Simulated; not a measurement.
# H on Al(100): change of the work function

Aim: the work function of Al(100) at several coverages of H (hollow site), and the dipole that each adsorbate carries.

Calculated with an electronic-structure code; plane-wave DFT, PBE, built-in PAW.

## 1. Set-up

The cell holds 4 atoms: 4 Al. Its edges and angles: a = 2.864 Å, b = 2.864 Å, c = 24.075 Å, α = 90.0°, β = 90.0°, γ = 90.0°. Vacuum lies along c.

## 2. The clean slab

The bare slab comes first, as the zero from which every change is counted. The two lowest layers are held at bulk places and the upper ones relax. The dipole correction removes the false field that a one-sided slab makes across the periodic vacuum, so each face gets a flat vacuum level of its own.

File input.yaml:

```yaml
crystal:
  lattice:
    - [2.8637824638, 0.0, 0.0]
    - [0.0, 2.8637824638, 0.0]
    - [0.0, 0.0, 24.075]
  atoms:
    - { symbol: Al, position: [0.5, 0.5, 0.3738317757] }
    - { symbol: Al, position: [0.0, 0.0, 0.4579439252] }
    - { symbol: Al, position: [0.5, 0.5, 0.5420560748] }
    - { symbol: Al, position: [0.0, 0.0, 0.6261682243] }
kpoints:
  mp_grid: { grid: [12, 12, 1] }
hamiltonian:
  xc: pbe
scf:
  occupations: { method: fermi_dirac, width: 0.1 }
  convergence: { dr2_threshold: 1.0e-08 }
efield:
  axis: 3
  dipole_correction: true
  ramp_position: 0.97
  ramp_width: 0.06
relax:
  f_tol: 0.02
  max_steps: 60
  constraints: [{ sites: [0, 1] }]
output:
  write_potential: true
  write_density: true
  volumetric_format: npy
```

On the command line:

```
> dft run input.yaml --threads 2 --pin off --max-ram 4096MiB --backend cpu --events-out ev --progress --plain --runs-dir out
```

Numbers of over 12 decimals in the logs are rounded to 6 here.

The log of the run:

```text
Engine: dft, aarch64-unknown-linux-gnu
Pseudopotentials: kind: paw
Pseudopotential: Al, paw, valence charge 3, recommended cutoff 420 eV (normal), Al.paw
Functional definition: PBE
  parameter kappa = 0.804
  parameter beta = 0.066725
  exchange = pbe_x(kappa = kappa, mu = beta*pi^2/3)
  correlation = pbe_c(beta = beta)
Crystal: 4 atoms, lattice volume = 197.445 Å³
Basis set: ecut = 420 eV, 3877 PW (Γ), exchange–correlation on 40×40×324 points (8 copies of the dense FFT grid, shifted against one another)
Bands: 10, of which v1, the nominal top of the filled ones, is band 6 counted from 1 (5 counted from 0)
Symmetry: 8 space group operations
k-points: 28 of 144
Non-local potential: Al, projectors of the file, l = 0: 2, l = 1: 2, l = 2: 1
PAW form: soft (Blöchl's): semilocal exchange-correlation on the pseudo side does not see the compensation charge
PAW one-centre angular grid: Al, 110 points (default); XC on 64 Gauss nodes
Initial density: superposition of atomic densities (neutral atoms: chi_scale 0, normalization atom), corrected by the library's trained network
Initial wavefunctions: pseudopotential atomic-orbital guess
Functional: x = pbe(κ = 0.804, μ = 0.219515), c = pbe(β = 0.066725)
SCF iter   1: F=—  HF=-2149.073312 eV  |F-HF|=—  |Δ(HF+E_count)|=         —  Δρ=1.35e-3  dr2=4.43e-2  ethr=1.77e-3  p=0.000 e·Å  D=4.85e-14 V/Å  ΔV_dip=-0.00 eV  dr2_dipole=8.88e-8  V_vac-E_F(+/−)=4.19/4.19 eV  ⟨swp⟩=7.7  Hψ=2497  notcnv=0
efield: sawtooth ramp at fractional position 0.9700 (set: `efield.ramp_position`, or a place that a band, a saddle search or an elastic batch's reference lends), width 0.0600; the density the first Hamiltonian is built on has a dipole p = 0.000 e·Å; the dipole correction subtracts the counter field D = 4.85e-14 V/Å, which shifts the + side's vacuum level by -0.00 eV against the − side's; the planar-averaged density in the ramp window peaks in size at 7.4e-6 e/Å³
preconditioner: auto → LDOS  [metal: Δε(μ)=0.111 eV  Ē_g=6.245 eV  σ=0.100 eV  W_gap=0.27  n_scr=12 (ndim 8)  ℏωp=9.2 eV  f_vac=0.539  D(μ)=1.77/eV (n_scr^D=8)  β→1.0]
SCF iter   2: F=—  HF=-2149.069339 eV  |F-HF|=—  |Δ(HF+E_count)|=   3.97e-3  Δρ=3.72e-4  dr2=2.51e-4  ethr=3.69e-4  p=-0.000 e·Å  D=-1.60e-6 V/Å  ΔV_dip=0.00 eV  dr2_dipole=1.12e-7  V_vac-E_F(+/−)=4.30/4.30 eV  ⟨swp⟩=1.2  Hψ=520  notcnv=0
SCF iter   3: F=—  HF=-2149.069584 eV  |F-HF|=—  |Δ(HF+E_count)|=   2.45e-4  Δρ=6.51e-5  dr2=6.56e-5  ethr=2.09e-6  p=0.000 e·Å  D=1.17e-6 V/Å  ΔV_dip=-0.00 eV  dr2_dipole=1.44e-9  V_vac-E_F(+/−)=4.30/4.30 eV  ⟨swp⟩=2.6  Hψ=554  notcnv=0
SCF iter   4: F=—  HF=-2149.069765 eV  |F-HF|=—  |Δ(HF+E_count)|=   1.81e-4  Δρ=1.90e-5  dr2=7.49e-6  ethr=5.47e-7  p=0.000 e·Å  D=1.08e-6 V/Å  ΔV_dip=-0.00 eV  dr2_dipole=3.03e-11  V_vac-E_F(+/−)=4.30/4.30 eV  ⟨swp⟩=1.5  Hψ=319  notcnv=0
SCF iter   5: F=—  HF=-2149.069768 eV  |F-HF|=—  |Δ(HF+E_count)|=   2.21e-6  Δρ=2.85e-6  dr2=1.76e-8  ethr=6.24e-8  p=0.000 e·Å  D=1.02e-7 V/Å  ΔV_dip=-0.00 eV  dr2_dipole=2.53e-10  V_vac-E_F(+/−)=4.30/4.30 eV  ⟨swp⟩=2.1  Hψ=349  notcnv=0
SCF iter   6: F=-2149.069768 eV  HF=-2149.069768 eV  |F-HF|=2.17e-9  |Δ(HF+E_count)|=   1.32e-7  Δρ=9.95e-7  dr2=8.50e-9  ethr=8.33e-11  p=0.000 e·Å  D=2.78e-7 V/Å  ΔV_dip=-0.00 eV  dr2_dipole=9.34e-11  V_vac-E_F(+/−)=4.30/4.30 eV  ⟨swp⟩=10.3  Hψ=2053  notcnv=0
SCF 1 converged in 6 iterations: F = -2149.069768 eV  dr2 = 8.50e-9
  greatest PAW one-centre occupation: 0.476 electrons in one spin orbital (limit 2), on the Al atom at site 0 (counted from 0), in its partial waves of l = 0
relax step   1: F+E_penalty+E_count = -2149.06976777 eV  Δ(F+E_penalty+E_count) = +0.000e0 eV  max|allowed force component| = 8.598e-2 eV/Å  Δτ_max = 0.0000 Å  (6 SCF iters, accepted)
Initial density: handed on by an earlier stage of this run
Initial wavefunctions: those handed on with the density
iter 1 solved again at ethr=3.58e-5 eV; its pass at ethr=3.10e-3 eV (dr2=4.30e-3 eV) is discarded
SCF iter   1: F=—  HF=-2149.070734 eV  |F-HF|=—  |Δ(HF+E_count)|=         —  Δρ=3.87e-4  dr2=4.25e-3  ethr=3.58e-5  p=0.000 e·Å  D=2.79e-7 V/Å  ΔV_dip=-0.00 eV  dr2_dipole=8.48e-4  V_vac-E_F(+/−)=4.30/4.30 eV  ⟨swp⟩=1.1  Hψ=1337  notcnv=0
efield: sawtooth ramp at fractional position 0.9700 (set: `efield.ramp_position`, or a place that a band, a saddle search or an elastic batch's reference lends), width 0.0600; the density the first Hamiltonian is built on has a dipole p = 0.000 e·Å; the dipole correction subtracts the counter field D = 2.79e-7 V/Å, which shifts the + side's vacuum level by -0.00 eV against the − side's; the planar-averaged density in the ramp window peaks in size at 1.1e-7 e/Å³
preconditioner: auto → LDOS  [metal: Δε(μ)=0.091 eV  Ē_g=6.216 eV  σ=0.100 eV  W_gap=0.22  n_scr=12 (ndim 8)  ℏωp=9.2 eV  f_vac=0.537  D(μ)=1.89/eV (n_scr^D=10)  β→1.0]
SCF iter   2: F=—  HF=-2149.070368 eV  |F-HF|=—  |Δ(HF+E_count)|=   3.66e-4  Δρ=2.37e-4  dr2=6.53e-4  ethr=3.54e-5  p=0.000 e·Å  D=5.37e-5 V/Å  ΔV_dip=-0.00 eV  dr2_dipole=5.89e-5  V_vac-E_F(+/−)=4.30/4.30 eV  ⟨swp⟩=2.3  Hψ=395  notcnv=0
SCF iter   3: F=—  HF=-2149.070334 eV  |F-HF|=—  |Δ(HF+E_count)|=   3.37e-5  Δρ=4.24e-5  dr2=3.63e-5  ethr=5.44e-6  p=0.000 e·Å  D=3.76e-4 V/Å  ΔV_dip=-0.01 eV  dr2_dipole=5.08e-6  V_vac-E_F(+/−)=4.29/4.30 eV  ⟨swp⟩=2.6  Hψ=441  notcnv=0
SCF iter   4: F=—  HF=-2149.070508 eV  |F-HF|=—  |Δ(HF+E_count)|=   1.74e-4  Δρ=8.66e-6  dr2=3.60e-7  ethr=3.03e-7  p=0.000 e·Å  D=3.71e-4 V/Å  ΔV_dip=-0.01 eV  dr2_dipole=7.84e-10  V_vac-E_F(+/−)=4.29/4.30 eV  ⟨swp⟩=1.8  Hψ=407  notcnv=0
SCF iter   5: F=—  HF=-2149.070509 eV  |F-HF|=—  |Δ(HF+E_count)|=   2.68e-7  Δρ=2.82e-6  dr2=1.69e-8  ethr=3.00e-9  p=0.000 e·Å  D=3.75e-4 V/Å  ΔV_dip=-0.01 eV  dr2_dipole=8.23e-10  V_vac-E_F(+/−)=4.29/4.30 eV  ⟨swp⟩=2.5  Hψ=523  notcnv=0
SCF iter   6: F=-2149.070509 eV  HF=-2149.070509 eV  |F-HF|=3.51e-9  |Δ(HF+E_count)|=   4.54e-8  Δρ=6.32e-7  dr2=1.37e-9  ethr=8.33e-11  p=0.000 e·Å  D=3.78e-4 V/Å  ΔV_dip=-0.01 eV  dr2_dipole=1.04e-10  V_vac-E_F(+/−)=4.29/4.30 eV  ⟨swp⟩=9.2  Hψ=1838  notcnv=0
SCF 2 converged in 6 iterations: F = -2149.070509 eV  dr2 = 1.37e-9
  greatest PAW one-centre occupation: 0.477 electrons in one spin orbital (limit 2), on the Al atom at site 3 (counted from 0), in its partial waves of l = 0
relax step   2: F+E_penalty+E_count = -2149.07050878 eV  Δ(F+E_penalty+E_count) = -7.410e-4 eV  max|allowed force component| = 1.989e-2 eV/Å  Δτ_max = 0.0157 Å  (6 SCF iters, accepted)
NSCF: frozen V_eff on 28 k-points
the search or the solves at the SCF's close seem to have found levels that the self-consistency loop had missed (the run counts 1). By its estimate they hold under 1e-12 electrons; where the run keeps them, the occupations were computed again with them
WARN: The output density's exchange-correlation potential varies sharply where the density is thin. Do not read a vacuum level from v_tot or v_xc, or from such a field of the output density. On a cell that repeats whose density bears no net charge and no dipole along the vacuum's axis use v_es (v_loc + v_h of the components); under efield.dipole_correction with no amplitude use v_es + v_field, which holds any externa [...]
SCF converged after 6 iterations
Free energy (F): -2149.070509 eV
Harris-Foulkes:  -2149.070509 eV  (|F-HF|=3.51e-9)
Internal energy: -2149.011085 eV  (E = F + TS)
E sigma→0 (E₀):  -2149.040797 eV
Entropy (-TS):   -0.059424 eV (-14.856 meV/atom)
Fermi energy:    -0.147918 eV
Dipole field:    D = 0.000364 V/Å  (p = 0.000397 e·Å, saw-weighted, corrected)
Work function:   Φ+ = 4.2929 eV   Φ− = 4.3016 eV
Levels:          The Fermi level and band energies are counted from a zero that moves with the ramp; work functions are not
--- Per-component energies (eV) ---
  E_band       = -50.329324
  E_kinetic    = 85.713780
  E_local      = -2761.718043  (includes V_loc(G=0)·N_el)
  E_nonlocal   = 41.955323
  E_hartree    = 1354.964325
  E_xc         = -155.889557
  E_vxc        = -111.721352  (∫ρ·V_xc dr)
  E_paw        = -1869.136310  (= ΣΔE_a)
  E_vpaw       = -14.488216  (= ΣTr[D̂ρ^β])
  E_aug_tail   = -0.000009  (compensation charges beyond the density's cutoff)
  E_efield     = 0.000000  (sawtooth field / dipole correction)
  E_vefield    = 0.000005  (∫n·V_field dr)
  E_ewald      = 1155.099405
  E_smearing   = -0.059424  (= −TS)
  E_closure    = -0.000000  (closes the sum)
  Σ components = -2149.070509   (vs F -2149.070509, Δ=0.00e0)
--- Forces (eV/Å), atoms counted from 1 ---
  atom   1  Al     0.00000000     0.00000000    -0.04353659
  atom   2  Al     0.00000000     0.00000000     0.03675531
  atom   3  Al    -0.00000000     0.00000000     0.01989361
  atom   4  Al     0.00000000     0.00000000    -0.01311337
  max |Σ_I F_I| component: 1.04e-6 eV/Å
--- Band table (eV; the first three rows and the last of 28) ---
  k-point 0: bands = ["-10.7344", "-9.3519", "-7.2434", "-4.4197", "-2.1006", "1.3274", "3.2832", "4.1394", "4.3751", "5.5434"]
  k-point 1: bands = ["-10.6095", "-9.2280", "-7.1208", "-4.2979", "-1.9846", "1.4396", "3.4047", "3.5200", "4.2685", "4.4924"]
  k-point 2: bands = ["-10.2356", "-8.8569", "-6.7537", "-3.9335", "-1.6377", "1.1533", "1.8770", "2.5034", "3.7893", "4.4870"]
  k-point 27: bands = ["-2.5943", "-2.5943", "-1.3140", "-1.3140", "-1.2842", "-1.2630", "0.1501", "0.1695", "0.6486", "0.6486"]
--- Relaxed structure (2 steps of the walk, 2 accepted, 0 SCFs on fresh bases) ---
  F+E_penalty+E_count = -2149.07050878 eV   max|allowed force component| = 1.989e-2 eV/Å
  atoms:
    - { symbol: Al, position: [0.5, 0.5, 0.373832] }
    - { symbol: Al, position: [0.0, 0.0, 0.457944] }
    - { symbol: Al, position: [0.5, 0.5, 0.541405] }
    - { symbol: Al, position: [0, 0.0, 0.626621] }
```

The job ended after 6.2 s (2 threads of Arm Neoverse V1, shared host; peak memory 0.37 GiB).

The steps of the relaxation:

```
step  energy less that of the first step (eV)  largest force component (eV/Å)
   1                                   0.0000                          0.0860
   2                                  -0.0007                          0.0199
```

Forces are held to the 8 operations that the run works with; a distortion that breaks them can't arise in this run.

The atoms that moved most (Å):

```csv
atom,dx,dy,dz,length
Al3,0.000,0.000,-0.016,0.016
Al4,0.000,0.000,0.011,0.011
```

Numbers from this step:

- energy at zero smearing: -2149.0408 eV
- work function, upper face: 4.293 eV
- dipole along the normal: 3.97e-4 e·Å

Running mean over 2.025 Å of the planar mean; the ramp of the sawtooth is left out. Table of electron's electrostatic potential energy less the Fermi level by z:

```csv
z (Å),electron's electrostatic potential energy less the Fermi level (eV)
3,4.30
4,4.30
5,4.30
6,4.23
7,3.50
8,-0.524
9,-4.18
10,-4.56
11,-4.58
12,-4.62
13,-4.56
14,-4.45
15,-4.25
16,-0.942
17,3.30
18,4.21
19,4.29
20,4.29
21,4.29
```

The relaxation took 2 steps and lowered the energy by 7.4e-4 eV; the largest force on the free atoms ends at 0.020 eV/Å.

The work function of the upper face is 4.29 eV.

[end of part 1 of 4]

[Logs are printed without paths, hosts, clocks, repeated set-up lines and the standing remarks that a program may print on its own settings, such as how far it seeks lower states.]

[Hosts, paths, dates, database ids (printed as entryN), source tags and the programs' standing remarks are cut or masked in the printed files.]

[Maps of the electrostatic potential energy from the program leave out the sawtooth potential of an applied field or a dipole correction, so their vacuum need not be flat; planar profiles and work functions include it.]
